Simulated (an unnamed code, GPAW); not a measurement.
## A 8-layer slab of Cr(100): converging a work function

Aim: the settings at which the work function of a 8-layer slab of Cr(100) stops moving.

Calculated with GPAW 26.7.0 and the unnamed code; unnamed-code plane waves; slab in vacuum with a dipole correction, relaxation, in the first sound run; inputs show where later runs differ.

## (1) Set-up

The cell holds 8 atoms: 8 Cr. Cell: a = 2.880 Å, b = 2.880 Å, c = 26.080 Å, α = 90.0°, β = 90.0°, γ = 90.0°. Vacuum lies along c.

## (2) Relaxation

Forces are removed first; all later runs use this geometry. The lowest 4 atoms are held at bulk positions and keep their forces.

input.yaml

```yaml
crystal:
  lattice:
    - [2.88, 0.0, 0.0]
    - [0.0, 2.88, 0.0]
    - [0.0, 0.0, 26.08]
  atoms:
    - { symbol: Cr, position: [0.5, 0.5, 0.3067484663], spin: 2.0 }
    - { symbol: Cr, position: [0.0, 0.0, 0.3619631902], spin: -2.0 }
    - { symbol: Cr, position: [0.5, 0.5, 0.4171779141], spin: 2.0 }
    - { symbol: Cr, position: [0.0, 0.0, 0.472392638], spin: -2.0 }
    - { symbol: Cr, position: [0.5, 0.5, 0.527607362], spin: 2.0 }
    - { symbol: Cr, position: [0.0, 0.0, 0.5828220859], spin: -2.0 }
    - { symbol: Cr, position: [0.5, 0.5, 0.6380368098], spin: 2.0 }
    - { symbol: Cr, position: [0.0, 0.0, 0.6932515337], spin: -2.0 }
magnetization:
  spin_polarized: true
kpoints:
  mp_grid: { grid: [11, 11, 1] }
hamiltonian:
  xc: pbe
scf:
  occupations: { method: fermi_dirac, width: 0.1 }
efield:
  axis: 3
  dipole_correction: true
  ramp_width: 0.05
relax:
  f_tol: 0.02
  max_steps: 60
  constraints: [{ sites: [0, 1, 2, 3] }]
output:
  write_potential: true
  write_density: true
  volumetric_format: npy
```

Launch:

```console
dft run input.yaml --threads 4 --pin off --max-ram 8192MiB --backend cpu --events-out ev --progress --plain --runs-dir out
```

Numbers of over 12 decimals in the logs are rounded to 6 here.

What it wrote:

```text
Engine: dft, x86_64-unknown-linux-gnu
Pseudopotentials: kind: paw
Pseudopotential: Cr, paw, valence charge 14, recommended cutoff 420 eV (normal), Cr.paw
Functional definition: PBE
  parameter kappa = 0.804
  parameter beta = 0.066725
  exchange = pbe_x(kappa = kappa, mu = beta*pi^2/3)
  correlation = pbe_c(beta = beta)
Crystal: 8 atoms, lattice volume = 216.318 Å³
Basis set: ecut = 420 eV, 4211 PW (Γ), exchange–correlation on 40×40×360 points (8 copies of the dense FFT grid, shifted against one another)
Bands: 77, of which v1, the nominal top of the filled ones, is band 56 counted from 1 (55 counted from 0)
Symmetry: 8 space group operations
k-points: 21 of 121
Non-local potential: Cr, projectors of the file, l = 0: 3, l = 1: 2, l = 2: 3, l = 3: 1
PAW form: soft (Blöchl's): semilocal exchange-correlation on the pseudo side does not see the compensation charge
PAW one-centre angular grid: Cr, 590 points (default); XC on 64 Gauss nodes
Initial density: superposition of atomic densities (neutral atoms: chi_scale 0, normalization atom)
Starting moments: Σ|m| = 16 μB on 8 of 8 sites
Initial wavefunctions: pseudopotential atomic-orbital guess
Functional: x = pbe(κ = 0.804, μ = 0.219515), c = pbe(β = 0.066725)
SCF iter   1: F=—  HF=-27034.466783 eV  |F-HF|=—  |Δ(HF+E_count)|=         —  Δρ=7.31e-2 (↑7.30e-2 ↓7.31e-2)  dr2=5.76e1  dr2_m=8.44e-1  M=0.000 μB ∫|m|=12.086 μB  β_m=0.30  ethr=3.10e-3  p=0.000 e·Å  D=3.31e-13 V/Å  ΔV_dip=-0.00 eV  dr2_dipole=1.39e-8  V_vac-E_F(+/−)=6.46/6.46 eV  ⟨swp⟩=8.9  Hψ=14774  notcnv=0
Mixer restart at iter 1: flushing history
efield: sawtooth ramp at fractional position 0.9750 (placed from the atoms, in the widest stretch of the axis that holds none; the zero of the levels goes with the place), width 0.0500; the density the first Hamiltonian is built on has a dipole p = 0.000 e·Å; the dipole correction subtracts the counter field D = 3.31e-13 V/Å, which shifts the + side's vacuum level by -0.00 eV against the − side's; the planar-averaged density in the ramp window peaks in size at 8.3e-6 e/Å³
preconditioner: auto → LDOS  [metal: Δε(μ)=0.076 eV  Ē_g=4.981 eV  σ=0.100 eV  W_gap=0.19  n_scr=56 (ndim 8)  ℏωp=17.5 eV  f_vac=0.488  D(μ)=4.38/eV (n_scr^D=14)]
spin=Collinear: LDOS preconditioning applied to the charge; magnetization (m = ρ↑ − ρ↓) channel mixes plain (no charge-response kernel on spin).
SCF iter   2: F=—  HF=-27019.622393 eV  |F-HF|=—  |Δ(HF+E_count)|=    1.48e1  Δρ=2.30e-2 (↑2.30e-2 ↓2.30e-2)  dr2=7.36e0  dr2_m=1.67e-1  M=0.000 μB ∫|m|=13.189 μB  β_m=0.35  ethr=3.10e-3  p=0.000 e·Å  D=1.93e-5 V/Å  ΔV_dip=-0.00 eV  dr2_dipole=6.33e-8  V_vac-E_F(+/−)=5.12/5.12 eV  ⟨swp⟩=3.0  Hψ=8463  notcnv=0  defer=8
density mixer auto → msr1: a metal under ldos (density of states about μ 2.20 of a free-electron gas's, 56 screened modes)
SCF iter   3: F=—  HF=-27018.450566 eV  |F-HF|=—  |Δ(HF+E_count)|=    1.17e0  Δρ=1.25e-2 (↑1.25e-2 ↓1.25e-2)  dr2=4.37e-1  dr2_m=1.53e-1  M=0.000 μB ∫|m|=13.546 μB  β_m=0.55  ethr=3.10e-3  p=0.000 e·Å  D=1.80e-5 V/Å  ΔV_dip=-0.00 eV  dr2_dipole=4.58e-8  V_vac-E_F(+/−)=4.32/4.32 eV  ⟨swp⟩=2.2  Hψ=5494  notcnv=0  defer=4
SCF iter   4: F=—  HF=-27018.536131 eV  |F-HF|=—  |Δ(HF+E_count)|=   8.56e-2  Δρ=7.09e-3 (↑7.09e-3 ↓7.09e-3)  dr2=4.42e-2  dr2_m=8.97e-2  M=0.000 μB ∫|m|=13.717 μB  β_m=0.77  ethr=3.90e-4  p=0.000 e·Å  D=9.60e-6 V/Å  ΔV_dip=-0.00 eV  dr2_dipole=8.46e-9  V_vac-E_F(+/−)=3.93/3.93 eV  ⟨swp⟩=3.4  Hψ=6061  notcnv=0
SCF iter   5: F=—  HF=-27018.912623 eV  |F-HF|=—  |Δ(HF+E_count)|=         —  Δρ=1.68e-2 (↑1.68e-2 ↓1.68e-2)  dr2=1.60e-1  dr2_m=5.16e-1  M=-0.000 μB ∫|m|=14.734 μB  β_m=0.77  ethr=3.94e-5  p=-0.000 e·Å  D=-1.91e-6 V/Å  ΔV_dip=0.00 eV  dr2_dipole=4.04e-8  V_vac-E_F(+/−)=3.75/3.75 eV  ⟨swp⟩=3.0  Hψ=7789  notcnv=0
SCF iter   6: F=—  HF=-27018.810069 eV  |F-HF|=—  |Δ(HF+E_count)|=   1.03e-1  Δρ=4.78e-3 (↑4.78e-3 ↓4.78e-3)  dr2=7.92e-2  dr2_m=2.65e-2  M=-0.000 μB ∫|m|=14.881 μB  β_m=0.77  ethr=3.94e-5  p=-0.000 e·Å  D=-3.99e-6 V/Å  ΔV_dip=0.00 eV  dr2_dipole=3.36e-9  V_vac-E_F(+/−)=3.60/3.60 eV  ⟨swp⟩=3.2  Hψ=8289  notcnv=0  defer=2
SCF iter   7: F=—  HF=-27018.797327 eV  |F-HF|=—  |Δ(HF+E_count)|=   1.27e-2  Δρ=3.29e-3 (↑3.29e-3 ↓3.29e-3)  dr2=1.45e-2  dr2_m=1.88e-2  M=0.000 μB ∫|m|=14.497 μB  β_m=0.76  ethr=3.94e-5  p=0.000 e·Å  D=1.12e-6 V/Å  ΔV_dip=-0.00 eV  dr2_dipole=8.71e-9  V_vac-E_F(+/−)=3.74/3.74 eV  ⟨swp⟩=2.6  Hψ=6487  notcnv=0  defer=2
SCF iter   8: F=—  HF=-27018.794104 eV  |F-HF|=—  |Δ(HF+E_count)|=   3.22e-3  Δρ=2.00e-3 (↑2.00e-3 ↓2.00e-3)  dr2=4.84e-3  dr2_m=6.67e-3  M=-0.000 μB ∫|m|=14.438 μB  β_m=0.88  ethr=1.29e-5  p=0.000 e·Å  D=2.90e-7 V/Å  ΔV_dip=-0.00 eV  dr2_dipole=2.57e-11  V_vac-E_F(+/−)=3.71/3.71 eV  ⟨swp⟩=2.5  Hψ=5270  notcnv=0  defer=2
SCF iter   9: F=—  HF=-27018.795870 eV  |F-HF|=—  |Δ(HF+E_count)|=   1.77e-3  Δρ=1.86e-3 (↑1.85e-3 ↓1.86e-3)  dr2=9.94e-3  dr2_m=4.05e-3  M=0.000 μB ∫|m|=14.436 μB  β_m=0.73  ethr=4.32e-6  p=0.000 e·Å  D=4.42e-6 V/Å  ΔV_dip=-0.00 eV  dr2_dipole=3.56e-10  V_vac-E_F(+/−)=3.69/3.69 eV  ⟨swp⟩=2.8  Hψ=6049  notcnv=0  defer=2
SCF iter  10: F=—  HF=-27018.791876 eV  |F-HF|=—  |Δ(HF+E_count)|=   3.99e-3  Δρ=1.59e-4 (↑1.59e-4 ↓1.59e-4)  dr2=1.77e-4  dr2_m=2.24e-5  M=-0.000 μB ∫|m|=14.416 μB  β_m=0.64  ethr=4.32e-6  p=0.000 e·Å  D=3.55e-6 V/Å  ΔV_dip=-0.00 eV  dr2_dipole=6.02e-10  V_vac-E_F(+/−)=3.69/3.69 eV  ⟨swp⟩=2.6  Hψ=5825  notcnv=0  defer=2
SCF iter  11: F=—  HF=-27018.791828 eV  |F-HF|=—  |Δ(HF+E_count)|=   4.80e-5  Δρ=9.04e-5 (↑9.00e-5 ↓9.04e-5)  dr2=1.78e-5  dr2_m=1.32e-5  M=-0.000 μB ∫|m|=14.407 μB  β_m=0.64  ethr=1.58e-7  p=0.000 e·Å  D=2.14e-6 V/Å  ΔV_dip=-0.00 eV  dr2_dipole=1.02e-9  V_vac-E_F(+/−)=3.69/3.69 eV  ⟨swp⟩=2.6  Hψ=5510  notcnv=0  defer=2
SCF iter  12: F=—  HF=-27018.791827 eV  |F-HF|=—  |Δ(HF+E_count)|=   7.13e-7  Δρ=3.06e-5 (↑3.05e-5 ↓3.06e-5)  dr2=2.21e-6  dr2_m=1.44e-6  M=-0.000 μB ∫|m|=14.402 μB  β_m=0.70  ethr=1.59e-8  p=0.000 e·Å  D=1.30e-6 V/Å  ΔV_dip=-0.00 eV  dr2_dipole=1.93e-10  V_vac-E_F(+/−)=3.69/3.69 eV  ⟨swp⟩=2.9  Hψ=5614  notcnv=0  defer=2
SCF iter  13: F=-27018.791825 eV  HF=-27018.791828 eV  |F-HF|=2.63e-6  |Δ(HF+E_count)|=   6.65e-7  Δρ=1.59e-5 (↑1.52e-5 ↓1.59e-5)  dr2=2.92e-6  dr2_m=3.57e-8  M=0.000 μB ∫|m|=14.402 μB  ethr=1.97e-9  p=0.000 e·Å  D=5.84e-7 V/Å  ΔV_dip=-0.00 eV  dr2_dipole=2.60e-9  V_vac-E_F(+/−)=3.69/3.69 eV  ⟨swp⟩=8.4  Hψ=23138  notcnv=0
SCF 1 converged in 13 iterations: F = -27018.791825 eV  dr2 = 2.92e-6
[...]
preconditioner: auto → LDOS  [metal: Δε(μ)=0.014 eV  Ē_g=3.970 eV  σ=0.100 eV  W_gap=0.04  n_scr=14 (ndim 8)  ℏωp=17.5 eV  f_vac=0.498  D(μ)=4.33/eV (n_scr^D=14)]
spin=Collinear: LDOS preconditioning applied to the charge; magnetization (m = ρ↑ − ρ↓) channel mixes plain (no charge-response kernel on spin).
SCF iter   2: F=—  HF=-27018.816394 eV  |F-HF|=—  |Δ(HF+E_count)|=   7.02e-4  Δρ=8.26e-4 (↑8.07e-4 ↓8.26e-4)  dr2=4.05e-3  dr2_m=4.71e-4  M=0.074 μB ∫|m|=13.980 μB  β_m=0.38  ethr=6.60e-6  p=-0.001 e·Å  D=-7.54e-4 V/Å  ΔV_dip=0.02 eV  dr2_dipole=1.39e-3  V_vac-E_F(+/−)=3.72/3.70 eV  ⟨swp⟩=2.0  Hψ=4426  notcnv=0  defer=3
density mixer auto → msr1: a metal under ldos (density of states about μ 2.07 of a free-electron gas's, 56 screened modes)
SCF iter   3: F=—  HF=-27018.815828 eV  |F-HF|=—  |Δ(HF+E_count)|=   5.66e-4  Δρ=4.43e-4 (↑4.43e-4 ↓4.25e-4)  dr2=9.06e-4  dr2_m=1.93e-4  M=0.077 μB ∫|m|=13.988 μB  β_m=0.60  ethr=3.62e-6  p=-0.001 e·Å  D=-8.67e-4 V/Å  ΔV_dip=0.02 eV  dr2_dipole=3.74e-4  V_vac-E_F(+/−)=3.72/3.70 eV  ⟨swp⟩=1.8  Hψ=3486  notcnv=0  defer=3
SCF iter   4: F=—  HF=-27018.816125 eV  |F-HF|=—  |Δ(HF+E_count)|=   2.97e-4  Δρ=1.58e-4 (↑1.49e-4 ↓1.58e-4)  dr2=1.55e-4  dr2_m=2.29e-5  M=0.081 μB ∫|m|=13.971 μB  β_m=0.57  ethr=8.09e-7  p=-0.001 e·Å  D=-8.55e-4 V/Å  ΔV_dip=0.02 eV  dr2_dipole=5.86e-5  V_vac-E_F(+/−)=3.72/3.70 eV  ⟨swp⟩=2.0  Hψ=4339  notcnv=0  defer=3
SCF iter   5: F=—  HF=-27018.816126 eV  |F-HF|=—  |Δ(HF+E_count)|=   8.11e-7  Δρ=8.56e-5 (↑8.56e-5 ↓8.10e-5)  dr2=3.62e-5  dr2_m=1.11e-5  M=0.082 μB ∫|m|=13.965 μB  β_m=0.79  ethr=1.38e-7  p=-0.001 e·Å  D=-8.45e-4 V/Å  ΔV_dip=0.02 eV  dr2_dipole=7.53e-6  V_vac-E_F(+/−)=3.72/3.70 eV  ⟨swp⟩=2.0  Hψ=4346  notcnv=0  defer=3
SCF iter   6: F=—  HF=-27018.816147 eV  |F-HF|=—  |Δ(HF+E_count)|=   2.07e-5  Δρ=5.71e-5 (↑5.46e-5 ↓5.71e-5)  dr2=1.17e-5  dr2_m=3.29e-6  M=0.083 μB ∫|m|=13.962 μB  β_m=0.77  ethr=3.23e-8  p=-0.001 e·Å  D=-7.95e-4 V/Å  ΔV_dip=0.02 eV  dr2_dipole=1.66e-7  V_vac-E_F(+/−)=3.72/3.70 eV  ⟨swp⟩=2.7  Hψ=5056  notcnv=0  defer=3
SCF iter   7: F=—  HF=-27018.816144 eV  |F-HF|=—  |Δ(HF+E_count)|=   2.50e-6  Δρ=2.47e-5 (↑2.47e-5 ↓2.18e-5)  dr2=8.26e-7  dr2_m=9.47e-7  M=0.083 μB ∫|m|=13.958 μB  β_m=0.84  ethr=1.04e-8  p=-0.001 e·Å  D=-7.43e-4 V/Å  ΔV_dip=0.02 eV  dr2_dipole=2.68e-7  V_vac-E_F(+/−)=3.71/3.69 eV  ⟨swp⟩=3.0  Hψ=5616  notcnv=0  defer=3
SCF iter   8: F=—  HF=-27018.816144 eV  |F-HF|=—  |Δ(HF+E_count)|=   2.22e-8  Δρ=1.25e-5 (↑1.12e-5 ↓1.25e-5)  dr2=1.23e-6  dr2_m=1.17e-7  M=0.083 μB ∫|m|=13.957 μB  β_m=0.73  ethr=7.38e-10  p=-0.001 e·Å  D=-7.21e-4 V/Å  ΔV_dip=0.02 eV  dr2_dipole=3.09e-7  V_vac-E_F(+/−)=3.71/3.69 eV  ⟨swp⟩=2.9  Hψ=6572  notcnv=0  defer=3
SCF iter   9: F=—  HF=-27018.816144 eV  |F-HF|=—  |Δ(HF+E_count)|=   1.50e-7  Δρ=6.51e-6 (↑5.35e-6 ↓6.51e-6)  dr2=8.44e-8  dr2_m=4.86e-8  M=0.083 μB ∫|m|=13.956 μB  β_m=0.70  ethr=7.38e-10  p=-0.001 e·Å  D=-7.15e-4 V/Å  ΔV_dip=0.02 eV  dr2_dipole=1.71e-9  V_vac-E_F(+/−)=3.71/3.69 eV  ⟨swp⟩=2.1  Hψ=5846  notcnv=0  defer=3
SCF iter  10: F=-27018.816144 eV  HF=-27018.816144 eV  |F-HF|=6.26e-8  |Δ(HF+E_count)|=   7.17e-9  Δρ=2.79e-6 (↑2.79e-6 ↓2.47e-6)  dr2=6.62e-8  dr2_m=2.30e-9  M=0.083 μB ∫|m|=13.956 μB  ethr=7.54e-11  p=-0.001 e·Å  D=-7.10e-4 V/Å  ΔV_dip=0.02 eV  dr2_dipole=1.88e-9  V_vac-E_F(+/−)=3.71/3.69 eV  ⟨swp⟩=7.4  Hψ=20320  notcnv=0
SCF 5 converged in 10 iterations: F = -27018.816144 eV  dr2 = 6.62e-8
relax step   5: F+E_penalty+E_count = -27018.81614421 eV  Δ(F+E_penalty+E_count) = -4.135e-4 eV  max|allowed force component| = 2.539e-3 eV/Å  Δτ_max = 0.0058 Å  (10 SCF iters, accepted)
NSCF: frozen V_eff on 21 k-points
the band table was solved once a step of the walk had ended and its energy, with any forces and stress, was formed, with the checks that follow a solve (14698 applications of the Hamiltonian). They found nothing against the state; the energy, forces and stress were not computed again (output.eigenvalues in the input reference)
WARN: The output density's exchange-correlation potential varies sharply where the density is thin. Do not read a vacuum level from v_tot or v_xc, or from such a field of the output density. On a cell that repeats whose density bears no net charge and no dipole along the vacuum's axis use v_es (v_loc + v_h of the components); under efield.dipole_correction with no amplitude use v_es + v_field, which holds any externa [...]
SCF converged after 10 iterations
Magnetization: 0.0830 μB (56.0415 up, 55.9585 down)
Absolute magnetization: 13.9557 μB (∫|ρ↑−ρ↓|, with the PAW one-centre terms)
Spin contamination: 4.3410 ħ² per cell (⟨S²⟩ above its minimum at these occupations)
Per-site moments (μB) at R_I (Å): [(2.588392, 1.028838), (-1.514838, 1.028838), (1.188875, 1.028838), (-1.134927, 1.026780), (1.094255, 1.022601), (-1.197939, 1.022601), (1.406066, 1.006595), (-2.368465, 1.006595)]
Free energy (F): -27018.816144 eV
Harris-Foulkes:  -27018.816144 eV  (|F-HF|=6.26e-8)
Internal energy: -27018.664757 eV  (E = F + TS)
E sigma→0 (E₀):  -27018.740450 eV
Entropy (-TS):   -0.151387 eV (-18.923 meV/atom)
Fermi energy:    6.318917 eV
Dipole field:    D = -0.000766 V/Å  (p = -0.000916 e·Å, saw-weighted, corrected)
Work function:   Φ+ = 3.7143 eV   Φ− = 3.6943 eV
Levels:          The Fermi level and band energies are counted from a zero that moves with the ramp; work functions are not
--- Per-component energies (eV) ---
  E_band       = -2598.113548
  E_kinetic    = 2740.359564
  E_local      = -197816.960220  (includes V_loc(G=0)·N_el)
  E_nonlocal   = 640.774969
  E_hartree    = 97593.683887
  E_xc         = -1115.000504
  E_vxc        = -1421.939094  (∫ρ·V_xc dr)
  E_paw        = -9568.193585  (= ΣΔE_a)
  E_vpaw       = -1927.748425  (= ΣTr[D̂ρ^β])
  E_aug_tail   = 0.002972  (compensation charges beyond the density's cutoff)
  E_efield     = 0.000000  (sawtooth field / dipole correction)
  E_vefield    = -0.001350  (∫n·V_field dr)
  E_ewald      = 80506.668161
  E_smearing   = -0.151387  (= −TS)
  E_closure    = -0.000000  (closes the sum)
  Σ components = -27018.816144   (vs F -27018.816144, Δ=0.00e0)
--- Forces (eV/Å), atoms counted from 1 ---
  atom   1  Cr     0.00000000    -0.00000000     0.42385689
  atom   2  Cr    -0.00000000     0.00000000    -0.46136217
  atom   3  Cr     0.00000000     0.00000000     0.15265162
  atom   4  Cr    -0.00000000    -0.00000000    -0.11713267
  atom   5  Cr     0.00000000    -0.00000000     0.00253917
  atom   6  Cr    -0.00000000    -0.00000000    -0.00048128
  atom   7  Cr     0.00000000     0.00000000     0.00043849
  atom   8  Cr    -0.00000000     0.00000000    -0.00049024
  max |Σ_I F_I| component: 1.98e-5 eV/Å
--- Band table (eV; the first three rows and the last of 42) ---
  k-point 0 ↑: bands = [... 52 lower, 5.5081, 5.5312, 5.5488, 5.7444, 6.0355, 6.3689, 6.4706, 6.8396, ... 17 higher]
  k-point 1 ↑: bands = [... 52 lower, 5.5850, 5.6618, 5.8288, 6.0003, 6.0846, 6.0932, 6.6305, 6.7863, ... 17 higher]
  k-point 2 ↑: bands = [... 52 lower, 5.5625, 5.5832, 5.9356, 5.9979, 6.0362, 6.6618, 6.6974, 6.9503, ... 17 higher]
  k-point 20 ↓: bands = [... 52 lower, 6.1830, 6.2608, 6.5820, 6.7914, 7.3490, 7.3843, 7.4458, 7.5159, ... 17 higher]
--- Relaxed structure (5 steps of the walk, 4 accepted, 0 SCFs on fresh bases) ---
  F+E_penalty+E_count = -27018.81614421 eV   max|allowed force component| = 2.539e-3 eV/Å
  atoms:
    - { symbol: Cr, position: [0.500000, 0.500000, 0.3067484663] }
    - { symbol: Cr, position: [0.0, 0.0, 0.361963] }
    - { symbol: Cr, position: [0.500000, 0.500000, 0.4171779141] }
    - { symbol: Cr, position: [0.0, 0.0, 0.472392638] }
    - { symbol: Cr, position: [0.500000, 0.500000, 0.527275] }
    - { symbol: Cr, position: [-2.3617591923121642e-18, 0.0, 0.581480] }
    - { symbol: Cr, position: [0.500000, 0.500000, 0.638292] }
    - { symbol: Cr, position: [-5.997405604114847e-18, 0.0, 0.689843] }
```

The job ended after 36 s (4 threads of AMD EPYC 9B45 (Zen 5), shared host; peak memory 1.1 GiB; 2.3 min of CPU time).

Relaxation path:

```csv
step,energy less that of the first step (eV),largest force component (eV/Å)
1,0.0000,0.4649
2,-0.0160,0.3285
3,-0.0239,0.0764
4,-0.0220,0.1647
5,-0.0243,0.0025
```

Relaxation step 4 was tried and not accepted.

The run keeps the 8 symmetry operations that it works with, so distortions that break them were not tested.

The atoms that moved most (Å):

```csv
atom,dx,dy,dz,length
Cr8,0.000,0.000,-0.089,0.089
Cr6,0.000,0.000,-0.035,0.035
Cr5,0.000,0.000,-0.009,0.009
Cr7,0.000,0.000,0.007,0.007
```

Numbers from this step:

| Item | Value |
| --- | --- |
| free energy | -27018.8161 eV |
| smearing term TS | 0.1514 eV |
| magnetization | 0.08297 μB |
| absolute magnetization | 13.96 μB |
| site moments | 2.588, -1.515, 1.189, -1.135, 1.094, -1.198, 1.406, -2.368 μB |
| symmetry operations | 8 |
| upper work function | 3.714 eV |
| lower work function | 3.694 eV |
| dipole along the normal | -9.16e-4 e·Å |
| dipole field | -7.66e-4 V/Å |
| vacuum level above | 10.03 eV |
| vacuum level below | 10.01 eV |

The electrostatic potential energy of an electron (with the applied field's), less the Fermi level, planar mean oscillates, so the rows of the table below give means over windows of 1.45 Å about each position, cut where the curve ends. Its maxima inside the range that stand out by 2 % of the span (Å: eV): 8.7: -8.23, 10.1: -8.34, 11.6: -8.23, 13.0: -8.40, 14.5: -8.69, 15.9: -7.67, 17.4: -9.90. Its minima: 8.1: -10.9, 9.4: -11.4, 10.9: -11.3, 12.3: -11.3, 13.8: -11.3, 15.2: -11.2, 16.7: -11.5, 18.0: -11.1.

Table of electrostatic potential energy of an electron (with the applied field's), less the Fermi level, planar mean by z; means over each step:

```
z (Å)  electrostatic potential energy of an electron (with the applied field's), less the Fermi level, planar mean (eV)
 0.72                                                                                                              3.70
 2.17                                                                                                              3.69
 3.62                                                                                                              3.69
 5.07                                                                                                              3.62
 6.52                                                                                                              1.82
 7.97                                                                                                             -8.85
 9.42                                                                                                             -9.89
10.87                                                                                                             -9.82
12.32                                                                                                             -9.83
13.77                                                                                                             -9.94
15.22                                                                                                             -9.74
16.67                                                                                                             -10.2
18.12                                                                                                             -8.62
19.57                                                                                                              2.28
21.02                                                                                                              3.65
22.47                                                                                                              3.71
23.92                                                                                                              3.71
25.37                                                                                                              3.71
```

The valence density, planar mean (density) oscillates, so the rows of the table below give means over windows of 1.45 Å about each position, cut where the curve ends. Its maxima inside the range that stand out by 2 % of the span (Å: e/Å³): 8.0: 1.87, 9.4: 1.89, 10.9: 1.89, 12.3: 1.90, 13.8: 1.90, 15.2: 1.88, 16.7: 1.90, 18.0: 1.89. Its minima: 8.7: 0.521, 10.1: 0.515, 11.6: 0.515, 13.0: 0.523, 14.5: 0.547, 15.9: 0.480, 17.4: 0.652.

The valence density, planar mean by z; means over each step:

```csv
z (Å),density (e/Å³),rho spin (e/Å³)
2.17,3.7e-6,3.1e-6
3.62,8.8e-5,6.8e-5
5.07,0.00206,0.00129
6.52,0.0512,0.0238
7.97,1.10,0.211
9.42,1.17,-0.115
10.87,1.17,0.0901
12.32,1.17,-0.0871
13.77,1.18,0.0828
15.22,1.16,-0.0913
16.67,1.19,0.102
18.12,1.09,-0.194
19.57,0.0382,-0.0169
21.02,0.00159,-9.4e-4
22.47,6.8e-5,-5.1e-5
23.92,2.9e-6,-2.4e-6
```

Site moment by atom:

```csv
atom,site moment (μB)
Cr1,2.59
Cr2,-1.51
Cr3,1.19
Cr4,-1.13
Cr5,1.09
Cr6,-1.20
Cr7,1.41
Cr8,-2.37
```

The relaxation lowered the energy of the cell by 0.0243 eV.

[end of part 1 of 3]

[Logs are printed without paths, hosts, clocks, repeated set-up lines and the standing remarks that a program may print on its own settings, such as how far it seeks lower states.]

[Hosts, paths, dates, database ids (printed as entryN), source tags and the programs' standing remarks are cut or masked in the printed files.]
